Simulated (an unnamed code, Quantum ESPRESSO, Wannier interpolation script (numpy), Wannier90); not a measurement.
# 1T CrTe2 monolayer: Hall conductivities by two programs, part 2 of 2

The same cell of 1T CrTe2 monolayer goes through two programs. Which numbers are robust?

unnamed code, and Quantum ESPRESSO with Wannier90; PBE, plane waves, spinors with spin–orbit coupling; Wannier interpolation.

So far. Step 7 (Berry-phase sums): On the meshes from coarse to fine the spin Hall component z:xy at 100 K reads 0.129, 0.112 and 0.111 (hbar/e) e²/h. The value is small, and the last step changes it by about 0.002.

### 8. The state with spin–orbit coupling, Quantum ESPRESSO

Level of this step: PBE plane-wave DFT on spinors with spin-orbit coupling, PseudoDojo norm-conserving fully relativistic potentials (Quantum ESPRESSO).

The second program starts from the same cell and the same pattern of moments (typed as fractions of the valence charge, somewhat larger).

Starting order: parallel moments, majority spin along (0.00, 0.00, 1.00).

Contents of scf.in:

```
&control
  calculation = 'scf', prefix = 'w', outdir = './tmp', pseudo_dir = './pseudo'
/
&system
  ibrav = 0, nat = 3, ntyp = 2
  ecutwfc = 80
  occupations = 'smearing', smearing = 'fd', degauss = 0.003675
  nbnd = 59
  noncolin = .true., lspinorb = .true.
  starting_magnetization(1) = 0.321, angle1(1) = 0.0000, angle2(1) = 0.0000
/
&electrons
  conv_thr = 1e-09, mixing_beta = 0.7, mixing_mode = 'plain', electron_maxstep = 100
/
CELL_PARAMETERS angstrom
 3.71213624 0.00000000 -0.00000000
 -1.85606812 3.21480429 -0.00000000
 -0.00000000 -0.00000000 16.20000000
ATOMIC_SPECIES
 Cr 1.0 Cr.upf
 Te 1.0 Te.upf
ATOMIC_POSITIONS crystal
 Cr 0.00000000 0.00000000 0.50000000
 Te 0.33333333 0.66666667 0.60155876
 Te 0.66666667 0.33333333 0.39844124
K_POINTS automatic
 9 9 1 0 0 0
```

The run is started by

```console
> OMP_NUM_THREADS=1 mpirun -n 4 pw.x -nk 4 -in scf.in > scf.out
```

The program printed:

```text
[excerpt: banner, timings and solver notes left out]
Program PWSCF v.7.5 starts
     bravais-lattice index     =            0
     lattice parameter (alat)  =       7.0149  a.u.
     unit-cell volume          =    1304.6381 (a.u.)^3
     number of atoms/cell      =            3
     number of atomic types    =            2
     number of electrons       =        46.00
     number of Kohn-Sham states=           59
[...]
Called by *egterg:
     Called by h_psi:
     General routines
     Parallel routines
=------------------------------------------------------------------------------=
   JOB DONE.
=------------------------------------------------------------------------------=
=------------------------------------------------------------------------------=
   JOB DONE.
=------------------------------------------------------------------------------=
[key lines of the parts left out:]
total magnetization       =    -0.00    -0.00     2.56 Bohr mag/cell
!    total energy              =    -597.26991828 Ry
the Fermi energy is     1.1243 ev
convergence has been achieved in  12 iterations
```

Numbers from this step:

| Item | Value |
| --- | --- |
| Fermi energy | 1.124 eV |
| magnetization | 0, 0, 2.56 μB |
| absolute magnetization | 3.52 μB |

The run ends ferromagnetic, in the typed pattern.

### 9. States on the Wannier mesh

This interface needs every point of a uniform mesh, without symmetry, and many empty states for the outer window.

Contents of nscf.in:

```
&control
  calculation = 'nscf', prefix = 'w', outdir = './tmp', pseudo_dir = './pseudo', verbosity = 'low'
/
&system
  ibrav = 0, nat = 3, ntyp = 2
  ecutwfc = 80
  occupations = 'smearing', smearing = 'fd', degauss = 0.003675
  nbnd = 122
  noncolin = .true., lspinorb = .true.
  starting_magnetization(1) = 0.321, angle1(1) = 0.0000, angle2(1) = 0.0000
  nosym = .true., noinv = .true.
/
&electrons
  conv_thr = 1e-09, mixing_beta = 0.7, mixing_mode = 'plain', electron_maxstep = 100, diago_full_acc = .true.
/
CELL_PARAMETERS angstrom
 3.71213624 0.00000000 -0.00000000
 -1.85606812 3.21480429 -0.00000000
 -0.00000000 -0.00000000 16.20000000
ATOMIC_SPECIES
 Cr 1.0 Cr.upf
 Te 1.0 Te.upf
ATOMIC_POSITIONS crystal
 Cr 0.00000000 0.00000000 0.50000000
 Te 0.33333333 0.66666667 0.60155876
 Te 0.66666667 0.33333333 0.39844124
K_POINTS crystal
16
 0.0000000000 0.0000000000 0.0000000000 0.06250000
 0.0000000000 0.2500000000 0.0000000000 0.06250000
 0.0000000000 0.5000000000 0.0000000000 0.06250000
 ... (the rest of the uniform mesh)
```

The run is started by

```console
> OMP_NUM_THREADS=1 mpirun -n 4 pw.x -nk 4 -in nscf.in > nscf.out
```

The program printed:

```text
[excerpt: banner, timings and solver notes left out]
[banner, memory and clock lines left out]
     bravais-lattice index     =            0
     lattice parameter (alat)  =       7.0149  a.u.
     unit-cell volume          =    1304.6381 (a.u.)^3
     number of atoms/cell      =            3
     number of atomic types    =            2
     number of electrons       =        46.00
     number of Kohn-Sham states=          122
     kinetic-energy cutoff     =      80.0000  Ry
     charge density cutoff     =     320.0000  Ry
[...]
13.4032  13.4451  13.6897  13.8220  15.8000  15.8334  16.0949  16.2391
    16.4489  16.4896  16.6953  16.7481  17.1222  17.1531  17.2691  17.3071
    17.6937  17.7286  17.7424  17.8257  18.0714  18.1271  18.1739  18.3774
    19.6028  19.6547  19.8960  19.9357  20.0390  20.0722  20.2637  20.3637
    21.0663  21.0804
     the Fermi energy is     1.0982 ev
     (compare with:     1.1243 eV, computed in scf)
     XML data file, pseudopotentials, collected wavefunctions
```

### 10. The interface to Wannier90

Overlaps between neighbouring points give spreads and the position operator; the spin matrices serve the spin current.

Contents of pw2wan.in:

```
&inputpp
  outdir = './tmp', prefix = 'w', seedname = 'w'
  write_mmn = .true., write_amn = .true., write_spn = .true., spn_formatted = .true.
/
```

The run is started by

```console
> OMP_NUM_THREADS=1 mpirun -n 4 pw2wannier90.x -in pw2wan.in > pw2wannier90.out
```

The program printed:

```text
[excerpt: banner, timings and solver notes left out]
[banner, memory and clock lines left out]
     Reading nscf_save data
     ./tmp/w.save/
     IMPORTANT: XC functional enforced from input :
     Exchange-correlation= PBE
                           (   1   4   3   4   0   0   0)
     Any further DFT definition will be discarded
     Please, verify this is what you really want
     Reading collected, re-writing distributed wavefunctions
      Spin CASE ( non-collinear )
  Wannier mode is: standalone
  -----------------
  *** Reading nnkp
  -----------------
[...]
0.000000    0.000000    2.182032  2  1  1    1.000000
[... cut ...]
  *** Compute  A projections
  Number of local k points =       16
  AMN calculated
  ---------------
  *** Compute  M
  ---------------
  Number of local k points =       16
  MMN calculated
  ------------------
  *** Compute  Spin
  ------------------
  Number of local k points =       16
  SPIN calculated
  *** Orbital terms are not computed
  *** SHC terms are not computed
  ----------------
  *** Write bands
  ----------------
  *** Plot info is not printed
  *** Parity info is not printed
  ------------
  *** Stop pp
  ------------
     Internal routines:
     Internal routines:
```

### 11. Wannier90

The subspace is chosen for smoothness across the zone with the frozen states kept; with no localisation steps the functions are the projections of the trial orbitals on that subspace.

Contents of w.win:

```
num_wann = 28
num_bands = 94
exclude_bands = 1-28
dis_win_max = 19.29
dis_froz_max = 4.12
dis_num_iter = 100
dis_conv_tol = 1e-7
dis_mix_ratio = 0.8
num_iter = 0
conv_tol = 1e-6
conv_window = 4
num_print_cycles = 50
guiding_centres = true
spinors = true
spn_formatted = true
write_u_matrices = true
begin projections
f=0.000000,0.000000,0.500000:s;d
f=0.333333,0.666667,0.601559:s;p
f=0.666667,0.333333,0.398441:s;p
end projections
begin unit_cell_cart
ang
 3.71213624 0.00000000 -0.00000000
 -1.85606812 3.21480429 -0.00000000
 -0.00000000 -0.00000000 16.20000000
end unit_cell_cart
begin atoms_frac
Cr 0.00000000 0.00000000 0.50000000
Te 0.33333333 0.66666667 0.60155876
Te 0.66666667 0.33333333 0.39844124
end atoms_frac
mp_grid = 4 4 1
begin kpoints
 0.0000000000 0.0000000000 0.0000000000
 0.0000000000 0.2500000000 0.0000000000
 0.0000000000 0.5000000000 0.0000000000
 ... (the rest of the uniform mesh)
end kpoints
```

The run is started by

```console
> OMP_NUM_THREADS=1 mpirun -n 4 wannier90.x w > wannier90.out
```

The program printed:

```text
[excerpt: banners, tables of k-points and intermediate centres left out]
                                    SYSTEM
                                    ------
                              Lattice Vectors (Ang)
                    a_1     3.712136   0.000000  -0.000000
                    a_2    -1.856068   3.214804  -0.000000
                    a_3    -0.000000  -0.000000  16.200000
                   Unit Cell Volume:     193.32742  (Ang^3)
                        Reciprocal-Space Vectors (Ang^-1)
                    b_1     1.692606   0.977227   0.000000
[...]
 All done: wannier90 exiting
```

This step gave:

```
gauge-invariant spread : 35.55 Å²
diagonal spread        : 0.08760 Å²
off-diagonal spread    : 13.30 Å²
total spread           : 48.94 Å²
```

Interpolated by postw90 (geninterp) along a path through the zone, the model misses the run's bands near the Fermi energy by 38 meV r.m.s. (132 meV at most).

### 12. Interpolation on dense meshes

The same sums are made on Wannier90's model.

A script takes Wannier90's subspace and gauge as they are, with no iterations of its own, and reads the exact spin matrices. Pairs of states closer than 0.02 eV are damped in the spin and orbital sums (the key broadening serves the optics alone). Meshes are rounded to multiples of the Wannier mesh, and the results are averaged over the point group, which imposes its zeros and equalities. The cell holds 16.2 Å along the normal, vacuum included. Logs give S/cm of that cell; tables and results give the sheet's conductance, and components with a current or field along the normal have no meaning. The axis is that of the majority spin, which the programs print as a positive magnetization.

Contents of berry.in:

```
seed = w
model = wannier90
reduce_mesh = true
fermi_energy = 1.12428
temperature = 100
threads = 4
electrons = 18
moments = -0.000 -0.000 2.790  0.000 -0.000 -0.140  0.000 -0.000 -0.140
meshes = 52 52 1  108 108 1  164 164 1
outer_window = -11.2 19.29
frozen_window = -11.2 4.12
broadening = 0.05
plane = -0.5 -0.5 -0.0  1 0 0  0 1 0
plane_points = 61
node_window = 0.2
node_mesh = 14
```

The run is started by

```console
> python berry.py berry.in
```

The program printed:

```text
Wannier interpolation of Berry-phase quantities

 bands 94, functions 28, k-points 16 (4 4 1), neighbours 8
 states in the outer window: 80 to 93; frozen: 23 to 25
 subspace: Omega_I = 35.5488 A^2 [...]; least singular value of the projections 3.76e-01; [...]; share on the trial orbitals 0.9478
 total spread 48.9406 A^2
   n      centre (A)                     spread (A^2)
   1    0.0000    0.0000    8.1000     2.3043
   2    0.0000    0.0000    8.1000     2.5194
   3    0.0000    0.0000    8.1000     0.7928
   4    0.0000    0.0000    8.1000     1.3298
   5    0.0000    0.0000    8.1000     0.7938
   6    0.0000    0.0000    8.1000     1.0507
[...]
sums are averaged over 12 operations of the point group (6 with time reversal)
 Fermi level of the model for 18 electrons at 100 K: 1.0946 eV (-30 meV from the typed one)
 model ready after 1 s

 anomalous Hall conductivity at the Fermi level (S/cm)
   mesh            T = 0: yz          zx          xy    |  T: yz          zx          xy       seconds   points summed
   52   52    1          0.0         0.0        56.1  |         0.0         0.0        51.9       1.2      2704
  108  108    1          0.0         0.0        54.8  |         0.0         0.0        53.3       0.6      1200
  164  164    1          0.0         0.0        51.0  |         0.0         0.0        52.1       1.4      2576
 mesh 52 52 1: spin Hall z:xy x:yz y:zx      32.9      -0.4      -5.9; orbital     317.5       5.8      67.2; Nernst   0.000   0.000   0.020
 mesh 108 108 1: spin Hall z:xy x:yz y:zx      33.3      -0.4      -6.0; orbital     316.3       5.9      67.8; Nernst   0.000   0.000   0.032
 mesh 164 164 1: spin Hall z:xy x:yz y:zx      32.8      -0.5      -6.1; orbital     316.4       5.7      67.7; Nernst   0.000   0.000   0.034
 largest part removed by the averaging on the shifted mesh 52 52 1 (noise of model and mesh): ahc 0, shc 14, ohc 3

 at the Fermi level, T = 100 K: states below 18.001, density of states 1.461 /eV a cell
 anomalous Nernst conductivity yz zx xy (A/(m K)):     0.000     0.000     0.034
 plasma energies xx yy zz (eV):    2.289    2.289    0.000
 spin moment of the model (muB):    0.000    0.000    2.521
 orbital moment about the atoms (muB):   0.0000   0.0000  -0.0156
 spin Hall conductivity ((hbar/e) S/cm); rows current, columns field
   x        36.5        0.0        0.0
             0.0      -36.5       -0.5
             0.0        6.1        0.0
   y         0.0      -36.5        0.5
           -36.5        0.0        0.0
            -6.1        0.0        0.0
   z         0.0       32.8        0.0
           -32.8        0.0        0.0
             0.0        0.0        0.0
 orbital (atom-centred) Hall conductivity ((hbar/e) S/cm); rows current, columns field
   x        93.0        0.0        0.0
             0.0      -93.0        5.7
             0.0      -67.7        0.0
   y         0.0      -93.0       -5.7
           -93.0        0.0        0.0
            67.7        0.0        0.0
   z         0.0      316.4        0.0
          -316.4        0.0        0.0
             0.0        0.0        0.0
[...]
curvature map on 61 x 61 points: largest |Omega| x y z (A^2)        0.8        0.9       37.0

 touching points of neighbouring bands within 0.2 eV: 0 found (0 s; the search isn't exhaustive)
    k (fractional)              lower band  E-EF (eV)  Chern number

 done after 6 s
```

It took 6.6 s on 4 threads; peak memory 0.15 GiB.

Counting electrons on the dense mesh moves the Fermi energy by -30 meV from the typed one; the mesh and smearing of the self-consistent run and the miss of the model all enter. All sums of the script use the moved value.

The model follows the run's bands within 1.5 eV of the Fermi energy to 38 meV r.m.s. and 132 meV at worst, inside the 50 and 400 meV that were set as limits.

On the meshes from coarse to fine the Hall conductance at 100 K reads 0.217, 0.223 and 0.218 e²/h. The last step changes it by about 2 %, so at the Fermi energy the sum has settled for this model.

On the meshes from coarse to fine the spin Hall component z:xy at 100 K reads 0.138, 0.139 and 0.137 (hbar/e) e²/h. The last step changes it by about 2 %, so at the Fermi energy the sum has settled for this model.

### 13. The two chains compared

Potentials: norm-conserving in the unnamed code, norm-conserving in Quantum ESPRESSO (PseudoDojo in both, but not the same files for Te). Cutoffs 1020 and 1088.5 eV, self-consistent meshes 7×7×1 and 9×9×1, smearing 0.05 and 0.05 eV.

| quantity | unnamed code | Quantum ESPRESSO |
| --- | --- | --- |
| Hall conductivity, xy (e²/h) | 0.242 | 0.218 |
| spin Hall conductivity ((hbar/e) e²/h) | 0.111 | 0.137 |
| miss along the path near the Fermi energy, r.m.s. (eV) | 0.03109 | 0.0375 |

The runs together. Table of anomalous Hall conductivity by shift of the Fermi energy, zero at the neutral filling:

| shift of the Fermi energy (eV) | unnamed code (e²/h) | Quantum ESPRESSO (e²/h) |
| --- | --- | --- |
| -1.50 | 0.126 | 0.115 |
| -1.40 | 0.557 | 1.03 |
| -1.30 | 2.14 | 2.25 |
| -1.20 | 4.11 | 3.50 |
| -1.10 | 4.24 | 4.18 |
| -1.00 | -0.213 | -2.43 |
| -0.90 | -2.28 | -2.89 |
| -0.80 | -0.39 | -0.386 |
| -0.65 | 0.135 | -0.003 |
| -0.55 | -0.009 | 0.089 |
| -0.45 | -0.685 | 1.24 |
| -0.35 | -0.056 | -0.179 |
| -0.25 | 0.518 | 0.45 |
| -0.15 | 0.482 | 0.372 |
| -0.05 | 0.32 | 0.26 |
| 0.00 | 0.242 | 0.218 |
| 0.05 | 0.199 | 0.189 |
| 0.15 | 0.218 | 0.193 |
| 0.25 | 0.176 | 0.262 |
| 0.35 | 0.24 | 0.311 |
| 0.45 | 0.136 | 0.342 |
| 0.55 | 0.284 | 0.386 |
| 0.65 | 0.212 | 0.262 |
| 0.80 | 0.035 | 0.054 |
| 0.90 | -0.103 | -0.083 |
| 1.00 | -0.286 | -0.45 |
| 1.10 | -0.759 | -0.417 |
| 1.20 | -0.631 | -0.473 |
| 1.30 | -0.695 | -0.525 |
| 1.40 | -0.754 | -0.577 |
| 1.50 | -0.832 | -1.01 |

### 14. By hand

The log gives 52.1 S/cm for a cell 16.20 Å high. A sheet's conductance is that value times the height: 52.1 S/cm × 16.20×10⁻⁸ cm = 0.844×10⁻⁵ S. One quantum is e²/h = 3.874×10⁻⁵ S, so the sheet carries 0.218 e²/h, whatever the vacuum.

### 15. Results

```
Hall conductivity, xy, unnamed           : 0.242 e²/h
Hall conductivity, xy, Quantum ESPRESSO  : 0.218 e²/h
spin Hall conductivity, unnamed          : 0.111 (hbar/e) e²/h
spin Hall conductivity, Quantum ESPRESSO : 0.137 (hbar/e) e²/h
```

**Reading.** The Hall conductivities, 0.242 and 0.218, differ by 9.9 % of the larger. The spin Hall conductivities, 0.111 and 0.137, differ by 19 % of the larger, more than the last mesh step of either sum. The cause can lie in the models or in the self-consistent states themselves; these runs don't tell which. In doubt for the unnamed code: the Hall value (on a common mesh another Wannier model of this state gives -0.744 against 0.246 for one component) and the spin Hall value (on the coarsest mesh the averaging over the point group removed a part that isn't small against it; on a common mesh another Wannier model of this state gives -0.274 against 0.112 for one component). A shift of the Fermi energy by ±0.1 eV moves the largest component of the unnamed-code model between 0.197 and 0.412 e²/h, so doping, disorder or another functional can change it much. Over the scan the two curves (xy) lie furthest apart at a shift of -1.00 eV (-0.213 against -2.43), which is 48 % of the larger curve's peak; it is a single point of the scan and may be an artefact of the mesh. Both models are summed by one script on like meshes, so this tests the states and the Wannier functions, not the sum. The spin operators differ too: projected for the unnamed code, exact for Quantum ESPRESSO. The self-consistent runs give net moments of 2.40 and 2.56 μB a cell. In the results only the spin Hall component with the spin along the moments is given; where spin–orbit splittings are small, it also hangs on the damping of close pairs (0.02 eV here). Only the intrinsic part is computed; wherever there are carriers, scattering adds side-jump and skew parts of either sign. The typed magnetic state was kept; it was not shown to be the lowest, and a real sample may order otherwise.

[Logs and program files are shortened in this print: banners, set-up blocks, solver, clock and traceback lines can be left out without a mark of their own.]

[Logs are printed without paths, hosts, clocks, repeated set-up lines and the standing remarks that a program may print on its own settings, such as how far it seeks lower states.]

[Hosts, paths, dates, database ids (printed as entryN), source tags and the programs' standing remarks are cut or masked in the printed files.]

[Where a cell is said to come from a database of computed structures, the database is the Materials Project.]

[Lattice constants of own cells that a recipe calls measured were typed without a cited source.]
